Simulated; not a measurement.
# Ir(111) slab, 3 layers: phonon inputs changed, part 2 of 2

Which inputs matter for the phonons of Ir(111) slab, 3 layers, and which break the run?

DFT PBEsol, scalar-relativistic, plane waves, PAW; PAW set soft_1.

So far, highest frequency on the path or at a solved wavevector (cm⁻¹): step 3 (response at finite wavevector) 227.

## (4) Test: SCF threshold 1e-05 eV

The change under test: SCF threshold 1e-05 eV. Left out, the threshold of a response run is 1e-10 eV or tighter, since second derivatives need a tighter ground state than energies do; the typed value is looser. Against the base run the input also has a 2×2×1 q mesh and a cap on SCF iterations.

Contents of input.yaml:

```yaml
crystal:
  lattice:
    - [2.6643517028, 2.8326e-06, 0.0]
    - [-1.3321783045, 2.307394843, 0.0]
    - [0.0, 0.0, 32.6680736092]
  atoms:
    - { symbol: Ir, position: [0.0, 0.0, 0.2002429657] }
    - { symbol: Ir, position: [0.3333333333, 0.6666666667, 0.2668362115] }
    - { symbol: Ir, position: [0.6666666667, 0.3333333333, 0.3334294573] }
  periodic: [true, true, false]
kpoints:
  mp_grid: { grid: [18, 18, 1] }
hamiltonian:
  xc: pbesol
  pseudopotentials: { kind: paw, paw: { folder: soft_1 }, xc_functional: pbe }
scf:
  occupations: { method: methfessel_paxton, width: 0.2 }
  max_iter: 60
  convergence: { dr2_threshold: 1.0e-05 }
output:
  eigenvalues: true
phonons:
  method: dfpt
  qmesh: [2, 2, 1]
  temperatures: { t_max: 1000, t_step: 50 }
  qpath:
    path:
      - [0.0, 0.0, 0.0]
      - [0.5, 0.0, 0.0]
      - [0.33333333, 0.33333333, 0.0]
      - [0.0, 0.0, 0.0]
    npoints: 10
  dielectric: false
```

On the command line:

```sh
$ dft run input.yaml --threads 4 --pin off --max-ram 16384MiB --backend cpu --events-out ev --progress --plain --runs-dir out
```

Numbers of over 12 decimals in the logs are rounded to 6 here.

Output:

```text
Warning: crystal.symmetry: narrowed to the stabiliser of the run's FFT grids — unitary ops 12 → 6. A phonons.method: dfpt run fills in the rows of the dynamical matrix that it does not solve by its symmetry operations, which is exact only for operations that map its FFT grids onto themselves: filled in by any other, the frequencies could depend on the order in which like atoms are typed, or, by more than the grids' own error, on where the crystal sits among the grids' points. Excluded: 6 operations. The run can therefore solve more perturbations, solve them on more k-points, or both, and cost more. [rest of the remark cut]
Engine: dft, aarch64-unknown-linux-gnu
Pseudopotentials: kind: paw
Pseudopotential: Ir, paw, valence charge 17, recommended cutoff 420 eV (normal), soft_1/Ir.paw
Functional definition: PBEsol
  exchange = pbesol_x
  correlation = pbesol_c
Crystal: 3 atoms, lattice volume = 200.834 Å³
Basis set: ecut = 420 eV, 3991 PW (Γ), exchange–correlation on 36×36×450 points (8 copies of the dense FFT grid, shifted against one another)
Bands: 31, of which v1, the nominal top of the filled ones, is band 26 counted from 1 (25 counted from 0)
Symmetry: 12 space group operations
k-points: 37 of 324 (irreducible under 6 space group operations, time reversal used)
Non-local potential: Ir, projectors of the file, l = 0: 3, l = 1: 2, l = 2: 2, l = 3: 1
PAW form: soft (Blöchl's): semilocal exchange-correlation on the pseudo side does not see the compensation charge
PAW frozen core: Ir, regenerated for the run's functional, and the local potential with it (the file was generated under x = pbe(κ = 0.804, μ = 0.219515), c = pbe(β = 0.066725))
PAW one-centre angular grid: Ir, 590 points (default); XC on 64 Gauss nodes
Initial density: superposition of atomic densities (neutral atoms: chi_scale 0, normalization atom)
Initial wavefunctions: pseudopotential atomic-orbital guess
Functional: x = pbesol(κ = 0.804, μ = 0.123457), c = pbesol(β = 0.046)
SCF iter   1: F=—  HF=-35399.708773 eV  |F-HF|=—  |Δ(HF+E_count)|=         —  Δρ=2.48e-2  dr2=1.66e0  ethr=3.10e-3  ⟨swp⟩=16.5  Hψ=21370  notcnv=0  defer=44
automatic band count: the SCF goes on with 36 bands, as 31 were too few: they end inside the smearing window of the response
preconditioner: auto → LDOS  [metal: Δε(μ)=0.026 eV  Ē_g=10.148 eV  σ=0.200 eV  W_gap=0.11  n_scr=22 (ndim 8)  ℏωp=13.6 eV  f_vac=0.736  D(μ)=3.57/eV (n_scr^D=18)  β→1.0]
SCF iter   2: F=—  HF=-35399.690559 eV  |F-HF|=—  |Δ(HF+E_count)|=   1.82e-2  S|Δr|=    0.00e0  Δρ=2.23e-2  dr2=1.73e0  ethr=3.10e-3  ⟨swp⟩=4.0  Hψ=3852  notcnv=0  defer=108
SCF iter   3: F=—  HF=-35399.228123 eV  |F-HF|=—  |Δ(HF+E_count)|=   4.62e-1  S|Δr|=    0.00e0  Δρ=3.12e-3  dr2=4.64e-2  ethr=3.10e-3  ⟨swp⟩=3.4  Hψ=2968  notcnv=0  defer=114
SCF iter   4: F=—  HF=-35399.237265 eV  |F-HF|=—  |Δ(HF+E_count)|=   9.14e-3  S|Δr|=    0.00e0  Δρ=1.87e-3  dr2=6.81e-3  ethr=9.11e-5  ⟨swp⟩=3.3  Hψ=2943  notcnv=0  defer=110
SCF iter   5: F=—  HF=-35399.235368 eV  |F-HF|=—  |Δ(HF+E_count)|=   1.90e-3  S|Δr|=    0.00e0  Δρ=4.91e-4  dr2=7.33e-4  ethr=1.34e-5  ⟨swp⟩=3.9  Hψ=3064  notcnv=0  defer=110
SCF iter   6: F=—  HF=-35399.235456 eV  |F-HF|=—  |Δ(HF+E_count)|=   8.73e-5  S|Δr|=    0.00e0  Δρ=3.29e-4  dr2=1.71e-4  ethr=1.44e-6  ⟨swp⟩=3.8  Hψ=3051  notcnv=0  defer=110
SCF iter   7: F=—  HF=-35399.235415 eV  |F-HF|=—  |Δ(HF+E_count)|=   4.12e-5  S|Δr|=    0.00e0  Δρ=1.41e-4  dr2=2.67e-5  ethr=3.34e-7  ⟨swp⟩=3.2  Hψ=2431  notcnv=0  defer=110
SCF iter   8: F=—  HF=-35399.235412 eV  |F-HF|=—  |Δ(HF+E_count)|=   2.32e-6  S|Δr|=    0.00e0  Δρ=8.05e-5  dr2=1.02e-5  ethr=1.96e-8  ⟨swp⟩=40.5  Hψ=23681  notcnv=0
SCF iter   9: F=-35399.235408 eV  HF=-35399.235409 eV  |F-HF|=9.02e-7  |Δ(HF+E_count)|=   3.33e-6  S|Δr|=    0.00e0  Δρ=2.64e-5  dr2=1.07e-6  ethr=1.96e-8  ⟨swp⟩=24.1  Hψ=15974  notcnv=0
SCF 1 converged in 9 iterations: F = -35399.235408 eV  dr2 = 1.07e-6
[...]
phonons: the bands overlap, so this run is a metal and interpolates without the dipole-dipole term. If the crystal is really an insulator or semiconductor, its LO-TO splitting is missing
NSCF: frozen V_eff on 37 k-points
NSCF: frozen V_eff on 164 k-points
DFPT response loops at q = (0, 0, 0) (fractional): preconditioner auto → none (partly filled bands, converged f_vac=0.739); β = 0.50; Broyden in place of MSR1
NSCF: frozen V_eff on 328 k-points
DFPT response loops at q = (0, -0.5, 0) (fractional): mixed as the last ones told, above
```

It took 4 min on 4 threads of Arm Neoverse V2, shared host; peak memory 2.4 GiB.

Residual by cycle:

cycle, log10 residual and a bar from the least value:
```
        1        0.2 ##############################
        2        0.2 ##############################
        3       -1.3 ######################
        4       -2.2 ##################
        5       -3.1 ##############
        6       -3.8 ###########
        7       -4.6 #######
        8       -5.0 #####
        9       -6.0
```

The run was cut off at its time limit.

After 9 cycles the residual stands at 1.1e-6.

The program's message: “Warning:”

The fault put into the input: an SCF threshold too loose for phonons.

## (5) Test: Methfessel-Paxton smearing 0.05 eV

The change under test: Methfessel-Paxton smearing 0.05 eV. Smearing changes how the states near the Fermi level or the gap screen a displacement. Against the base run the input also has a 2×2×1 q mesh.

Edit input.yaml of step 4 so:

```diff
@@ -16,5 +16,3 @@
 scf:
-  occupations: { method: methfessel_paxton, width: 0.2 }
-  max_iter: 60
-  convergence: { dr2_threshold: 1.0e-05 }
+  occupations: { method: methfessel_paxton, width: 0.05 }
 output:
```

Output:

```text
Warning: crystal.symmetry: narrowed to the stabiliser of the run's FFT grids — unitary ops 12 → 6. A phonons.method: dfpt run fills in the rows of the dynamical matrix that it does not solve by its symmetry operations, which is exact only for operations that map its FFT grids onto themselves: filled in by any other, the frequencies could depend on the order in which like atoms are typed, or, by more than the grids' own error, on where the crystal sits among the grids' points. Excluded: 6 operations. The run can therefore solve more perturbations, solve them on more k-points, or both, and cost more. [rest of the remark cut]
Engine: dft, aarch64-unknown-linux-gnu
Pseudopotentials: kind: paw
Pseudopotential: Ir, paw, valence charge 17, recommended cutoff 420 eV (normal), soft_1/Ir.paw
Functional definition: PBEsol
  exchange = pbesol_x
  correlation = pbesol_c
Crystal: 3 atoms, lattice volume = 200.834 Å³
Basis set: ecut = 420 eV, 3991 PW (Γ), exchange–correlation on 36×36×450 points (8 copies of the dense FFT grid, shifted against one another)
Bands: 31, of which v1, the nominal top of the filled ones, is band 26 counted from 1 (25 counted from 0)
Symmetry: 12 space group operations
k-points: 37 of 324 (irreducible under 6 space group operations, time reversal used)
Non-local potential: Ir, projectors of the file, l = 0: 3, l = 1: 2, l = 2: 2, l = 3: 1
PAW form: soft (Blöchl's): semilocal exchange-correlation on the pseudo side does not see the compensation charge
PAW frozen core: Ir, regenerated for the run's functional, and the local potential with it (the file was generated under x = pbe(κ = 0.804, μ = 0.219515), c = pbe(β = 0.066725))
PAW one-centre angular grid: Ir, 590 points (default); XC on 64 Gauss nodes
Initial density: superposition of atomic densities (neutral atoms: chi_scale 0, normalization atom)
Initial wavefunctions: pseudopotential atomic-orbital guess
Functional: x = pbesol(κ = 0.804, μ = 0.123457), c = pbesol(β = 0.046)
SCF iter   1: F=—  HF=-35399.712815 eV  |F-HF|=—  |Δ(HF+E_count)|=         —  Δρ=2.48e-2  dr2=1.69e0  ethr=3.10e-3  ⟨swp⟩=17.5  Hψ=10013  notcnv=0
preconditioner: auto → LDOS  [metal: Δε(μ)=0.029 eV  Ē_g=6.894 eV  σ=0.050 eV  W_gap=0.42  n_scr=22 (ndim 8)  ℏωp=13.6 eV  f_vac=0.736  D(μ)=2.14/eV (n_scr^D=14)  β→1.0]
SCF iter   2: F=—  HF=-35399.828687 eV  |F-HF|=—  |Δ(HF+E_count)|=   1.16e-1  S|Δr|=    0.00e0  Δρ=2.47e-2  dr2=2.31e0  ethr=3.10e-3  ⟨swp⟩=4.6  Hψ=3800  notcnv=0  defer=23
SCF iter   3: F=—  HF=-35399.213757 eV  |F-HF|=—  |Δ(HF+E_count)|=   6.15e-1  S|Δr|=    0.00e0  Δρ=3.62e-3  dr2=2.25e-2  ethr=3.10e-3  ⟨swp⟩=3.3  Hψ=2709  notcnv=0  defer=24
SCF iter   4: F=—  HF=-35399.234998 eV  |F-HF|=—  |Δ(HF+E_count)|=   2.12e-2  S|Δr|=    0.00e0  Δρ=2.40e-3  dr2=1.06e-2  ethr=4.42e-5  ⟨swp⟩=4.6  Hψ=3946  notcnv=0  defer=24
SCF iter   5: F=—  HF=-35399.231832 eV  |F-HF|=—  |Δ(HF+E_count)|=   3.17e-3  S|Δr|=    0.00e0  Δρ=6.71e-4  dr2=7.71e-4  ethr=2.08e-5  ⟨swp⟩=4.0  Hψ=3057  notcnv=0  defer=24
SCF iter   6: F=—  HF=-35399.231961 eV  |F-HF|=—  |Δ(HF+E_count)|=   1.29e-4  S|Δr|=    0.00e0  Δρ=4.17e-4  dr2=3.47e-4  ethr=1.51e-6  ⟨swp⟩=3.5  Hψ=2689  notcnv=0  defer=24
SCF iter   7: F=—  HF=-35399.231917 eV  |F-HF|=—  |Δ(HF+E_count)|=   4.42e-5  S|Δr|=    0.00e0  Δρ=2.15e-4  dr2=8.64e-5  ethr=6.81e-7  ⟨swp⟩=2.5  Hψ=1718  notcnv=0  defer=24
SCF iter   8: F=—  HF=-35399.231899 eV  |F-HF|=—  |Δ(HF+E_count)|=   1.74e-5  S|Δr|=    0.00e0  Δρ=1.23e-4  dr2=2.28e-5  ethr=1.69e-7  ⟨swp⟩=3.0  Hψ=2614  notcnv=0  defer=24
SCF iter   9: F=—  HF=-35399.231895 eV  |F-HF|=—  |Δ(HF+E_count)|=   3.81e-6  S|Δr|=    0.00e0  Δρ=4.42e-5  dr2=2.93e-6  ethr=4.48e-8  ⟨swp⟩=4.1  Hψ=2822  notcnv=0  defer=24
SCF iter  10: F=—  HF=-35399.231867 eV  |F-HF|=—  |Δ(HF+E_count)|=   2.82e-5  S|Δr|=    0.00e0  Δρ=9.14e-6  dr2=1.78e-7  ethr=5.75e-9  ⟨swp⟩=3.3  Hψ=2636  notcnv=0  defer=24
SCF iter  11: F=—  HF=-35399.231867 eV  |F-HF|=—  |Δ(HF+E_count)|=   1.53e-8  S|Δr|=    0.00e0  Δρ=1.35e-6  dr2=5.47e-9  ethr=3.49e-10  ⟨swp⟩=4.2  Hψ=3087  notcnv=0  defer=24
SCF iter  12: F=—  HF=-35399.231867 eV  |F-HF|=—  |Δ(HF+E_count)|=   7.81e-9  S|Δr|=    0.00e0  Δρ=3.06e-7  dr2=3.10e-10  ethr=1.07e-11  ⟨swp⟩=3.6  Hψ=2536  notcnv=0  defer=24
SCF iter  13: F=—  HF=-35399.231867 eV  |F-HF|=—  |Δ(HF+E_count)|=   2.15e-9  S|Δr|=    0.00e0  Δρ=1.05e-7  dr2=1.34e-11  ethr=1.00e-12  ⟨swp⟩=3.5  Hψ=2318  notcnv=0  defer=24
SCF iter  14: F=-35399.231867 eV  HF=-35399.231867 eV  |F-HF|=7.28e-11  |Δ(HF+E_count)|=  8.44e-10  S|Δr|=    0.00e0  Δρ=1.72e-8  dr2=6.19e-13  ethr=1.00e-12  ⟨swp⟩=22.1  Hψ=9920  notcnv=0
SCF 1 converged in 14 iterations: F = -35399.231867 eV  dr2 = 6.19e-13
[...]
phonons: the bands overlap, so this run is a metal and interpolates without the dipole-dipole term. If the crystal is really an insulator or semiconductor, its LO-TO splitting is missing
NSCF: frozen V_eff on 37 k-points
NSCF: frozen V_eff on 164 k-points
DFPT response loops at q = (0, 0, 0) (fractional): preconditioner auto → none (partly filled bands, converged f_vac=0.739); β = 0.50; Broyden in place of MSR1
NSCF: frozen V_eff on 328 k-points
DFPT response loops at q = (0, -0.5, 0) (fractional): mixed as the last ones told, above
```

Run time: 4 min. Hardware: 4 threads; peak memory 2.2 GiB.

The run was cut off at the time limit after its SCF cycle had converged; no result of it is taken.

The program's message: “Warning:”

## (6) What came out

* highest optical mode at the zone centre (no LO-TO term), base: 209 cm⁻¹
* lowest optical zone-centre mode, base: 66.8 cm⁻¹

**Reading.** With SCF threshold 1e-05 eV the run was stopped at its time limit after 240 s, which says nothing on the setting. With Methfessel-Paxton smearing 0.05 eV the run was stopped at its time limit after 240 s, which says nothing on the setting. With no gap, or one that is small against the smearing, the frequencies hang on the k mesh and the smearing, most of all near Kohn anomalies. In a sheet or slab the interpolated bending branch near Γ is rough, since the rotational sum rule isn't imposed. Spin-orbit coupling is left out, which can matter for the heavy elements here. The PAW files were made for PBE and serve the other functionals too. The starting cell was built on a prototype and not taken from a measurement. These are harmonic frequencies at zero temperature: anharmonic shifts, linewidths and thermal expansion are left out.

[Logs are printed without paths, hosts, clocks, repeated set-up lines and the standing remarks that a program may print on its own settings, such as how far it seeks lower states.]

[Hosts, paths, dates, database ids (printed as entryN), source tags and the programs' standing remarks are cut or masked in the printed files.]
